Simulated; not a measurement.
# 1T-TiTe2 monolayer in a perpendicular field, part 2 of 2

Wanted: the out-of-plane response of the 1T-TiTe2 monolayer. A positive field points along +c.

Plane-wave DFT, PBE-D3(BJ), built-in PAW (the session's first sound run).

So far, equivalent conductor thickness p/(ε₀AE) (Å): step 9 (response, atoms held, PBE D3(BJ)) 6.20; step 12 (LDA) 6.19.

**15. Response at this level**

This step: plane-wave DFT, PBE, built-in PAW; response to a field along the normal, atoms held.

The induced dipole is that of a conductor 6.20 Å thick.

**16. Same geometry, cutoff 500 eV, functional r2SCAN**

This step: plane-wave DFT, r2SCAN, built-in PAW.

The geometry is kept and the functional is r2SCAN; other changes against the main runs: SCF threshold 1.0e-10 → 1.0e-09 eV, cutoff 420 → 500, k-mesh 12×12×1 → 6×6×1 and no dispersion term, which doesn't act on the electrons.

Input file input.yaml:

```yaml
crystal:
  lattice:
    - [3.6789107935, 0.0, 0.0]
    - [-1.8394553967, 3.1860302054, 0.0]
    - [0.0, 0.0, 21.5239617149]
  atoms:
    - { symbol: Te, position: [0.6666666667, 0.3333333333, 0.4181386363] }
    - { symbol: Ti, position: [0.0, 0.0, 0.5] }
    - { symbol: Te, position: [0.3333333333, 0.6666666667, 0.5818613637] }
kpoints:
  mp_grid: { grid: [6, 6, 1] }
hamiltonian:
  xc: r2scan
scf:
  occupations: { method: fermi_dirac, width: 0.05 }
  convergence: { dr2_threshold: 1.0e-09 }
efield:
  axis: 3
  dipole_correction: true
  ramp_position: 0.97
  ramp_width: 0.06
  amplitude: 0.1
output:
  write_potential: true
  write_density: true
  volumetric_format: npy
```

Run with:

```
$ dft run input.yaml --threads 4 --pin off --max-ram 6144MiB --backend cpu --events-out ev --progress --plain --runs-dir out
```

Wall time 9.7 s (4 threads of Arm Neoverse N1, shared host); peak memory 0.87 GiB; 34 s of CPU time.

The dipole is 0.0397 e·Å.

**17. Same geometry, cutoff 500 eV, functional r2SCAN (run 2)**

input.yaml: that of step 16 with these lines changed.

```diff
@@ -21,3 +21,3 @@
   ramp_width: 0.06
-  amplitude: 0.1
+  amplitude: -0.1
 output:
```

The job ended after 9.4 s (4 threads; peak memory 0.87 GiB).

The dipole is -0.0397 e·Å.

**18. Response at this level**

This step: plane-wave DFT, r2SCAN, built-in PAW; response to a field along the normal, atoms held.

The induced dipole is that of a conductor 6.12 Å thick.

**19. Same geometry, cutoff 420 eV, functional HSE06**

This step: plane-wave DFT, HSE06, built-in PAW.

The geometry is kept and the functional is HSE06; other changes against the main runs: SCF threshold 1.0e-10 → 1.0e-09 eV, k-mesh 12×12×1 → 6×6×1 and no dispersion term, which doesn't act on the electrons.

input.yaml: that of step 17 with these lines changed.

```diff
@@ -12,3 +12,3 @@
 hamiltonian:
-  xc: r2scan
+  xc: hse06
 scf:
@@ -21,3 +21,3 @@
   ramp_width: 0.06
-  amplitude: -0.1
+  amplitude: 0.1
 output:
```

The job ended after 55 s (4 threads; peak memory 3 GiB).

The dipole is 0.0396 e·Å.

**20. Same geometry, cutoff 420 eV, functional HSE06 (run 2)**

input.yaml: that of step 19 with these lines changed.

```diff
@@ -21,3 +21,3 @@
   ramp_width: 0.06
-  amplitude: 0.1
+  amplitude: -0.1
 output:
```

The job ended after 54 s (4 threads; peak memory 3 GiB; 3.3 min of CPU time).

The dipole is -0.0396 e·Å.

**21. The series together**

Times are for 4 threads of Arm Neoverse N1, shared host. The runs compared:

```csv
no.,functional,field,dipole along the normal (e·Å),time,memory (GiB)
1,lda,0.1 V/Å,0.04010,3.3 s,0.48
2,lda,-0.1 V/Å,-0.04010,3.3 s,0.48
3,pbe,0.1 V/Å,0.04015,3.3 s,0.49
4,pbe,-0.1 V/Å,-0.04015,3.4 s,0.48
5,r2scan,0.1 V/Å,0.03965,9.7 s,0.87
6,r2scan,-0.1 V/Å,-0.03965,9.4 s,0.87
7,hse06,0.1 V/Å,0.03958,55 s,3.0
8,hse06,-0.1 V/Å,-0.03958,54 s,3.0
```

**22. Response at this level**

This step: plane-wave DFT, HSE06, built-in PAW; response to a field along the normal, atoms held.

The induced dipole is that of a conductor 6.11 Å thick.

**23. Varying the input**

This step: plane-wave DFT, PBE-D3(BJ), built-in PAW.

An input spoilt on purpose, to show how the run answers: it repeats the earlier run at 0.1 V/Å with total_charge to 0.5, and scf.max_iter set to 50.

input.yaml, the sections that differ from step 20:

```yaml
kpoints:
  mp_grid: { grid: [12, 12, 1] }
  band_path:
    path: [[0, 0, 0], [0.5, 0, 0], [0.33333333, 0.33333333, 0], [0, 0, 0]]
    npoints: 16
hamiltonian:
  xc: pbe
  dispersion: d3bj
scf:
  occupations: { method: fermi_dirac, width: 0.05 }
  convergence: { dr2_threshold: 1.0e-10 }
  max_iter: 50
efield:
  axis: 3
  dipole_correction: true
  ramp_position: 0.97
  ramp_width: 0.06
  amplitude: 0.1
total_charge: 0.5
# crystal, output: as in step 20
```

Elapsed: 0.02 s, on 4 threads; peak memory 0.06 GiB.

The input was rejected at the start.

The program's message: “Error: efield: with total_charge ≠ 0 without external_charges — the saw-weighted dipole of a charged cell depends on the ramp position (the isolated-slab reference a dipole correction restores does no …”

The fault put into the input: a net charge in a cell with a dipole correction and no gate.

**24. Varying the input: efield.amplitude = 0.2**

Another changed input: it repeats the earlier run at 0.1 V/Å with efield.amplitude from 0.1 to 0.2.

input.yaml: that of step 23 with these lines changed.

```diff
@@ -20,3 +20,2 @@
   convergence: { dr2_threshold: 1.0e-10 }
-  max_iter: 50
 efield:
@@ -26,3 +25,3 @@
   ramp_width: 0.06
-  amplitude: 0.1
+  amplitude: 0.2
 output:
@@ -31,2 +30 @@
   volumetric_format: npy
-total_charge: 0.5
```

The job ended after 13 s (4 threads; peak memory 0.54 GiB).

This step gave:

```yaml
energy_at_zero_smearing: -16462.7276 eV
dipole_along_the_normal: 0.08027 e·Å
```

Electronic bands along the path, in eV, zero at the Fermi level:

| point | band 19 | band 20 | band 21 | band 22 | band 23 | band 24 | band 25 | band 26 |
| --- | --- | --- | --- | --- | --- | --- | --- | --- |
| Γ | -1.35 | -1.35 | 0.44 | 0.50 | 0.50 | 1.36 | 1.36 | 3.53 |
| halfway | -2.40 | -1.39 | -1.16 | -0.36 | 0.15 | 1.36 | 1.56 | 2.31 |
| M | -2.39 | -1.84 | -1.71 | -0.53 | -0.19 | 1.35 | 1.68 | 3.06 |
| halfway | -2.49 | -2.24 | -1.96 | -1.89 | 0.63 | 1.40 | 1.55 | 2.34 |
| K | -3.74 | -2.86 | -2.02 | -1.98 | 1.23 | 1.27 | 1.27 | 2.53 |
| halfway | -2.69 | -1.59 | -1.55 | -0.96 | 0.59 | 1.16 | 1.57 | 2.22 |
| Γ | -1.35 | -1.35 | 0.44 | 0.50 | 0.50 | 1.36 | 1.36 | 3.53 |

```
                     quantity  this run  earlier run  difference
dipole along the normal (e·Å)   0.08027      0.04013       0.040
```

The applied field differs, and the slope found earlier predicts a dipole of 0.0803 e·Å; this run gives 0.0803 e·Å, in line with it.

**25. Summary of results**

| Quantity | Value |
| --- | --- |
| gap without field | none |
| work function, upper face | 4.77 eV |
| equivalent conductor thickness, atoms held | 6.20 Å |
| equivalent conductor thickness, LDA | 6.19 Å |
| equivalent conductor thickness, PBE | 6.20 Å |
| equivalent conductor thickness, r2SCAN | 6.12 Å |
| equivalent conductor thickness, HSE06 | 6.11 Å |

In words: The induced dipole equals that of a perfect conductor 6.20 Å thick, while the outer atoms lie 3.52 Å apart. Across the functionals the thickness runs from 6.11 to 6.20 Å; those runs use a coarser k-mesh, so they are to be compared with each other. There is no gap over 0.03 eV, with or without the field. The main runs have no spin polarisation; a magnetic state could lie lower and would change these results. Spin-orbit coupling is left out, which matters for the bands of elements this heavy.

[Logs are printed without paths, hosts, clocks, repeated set-up lines and the standing remarks that a program may print on its own settings, such as how far it seeks lower states.]

[Hosts, paths, dates, database ids (printed as entryN), source tags and the programs' standing remarks are cut or masked in the printed files.]

[Maps of the electrostatic potential energy from the program leave out the sawtooth potential of an applied field or a dipole correction, so their vacuum need not be flat; planar profiles and work functions include it.]
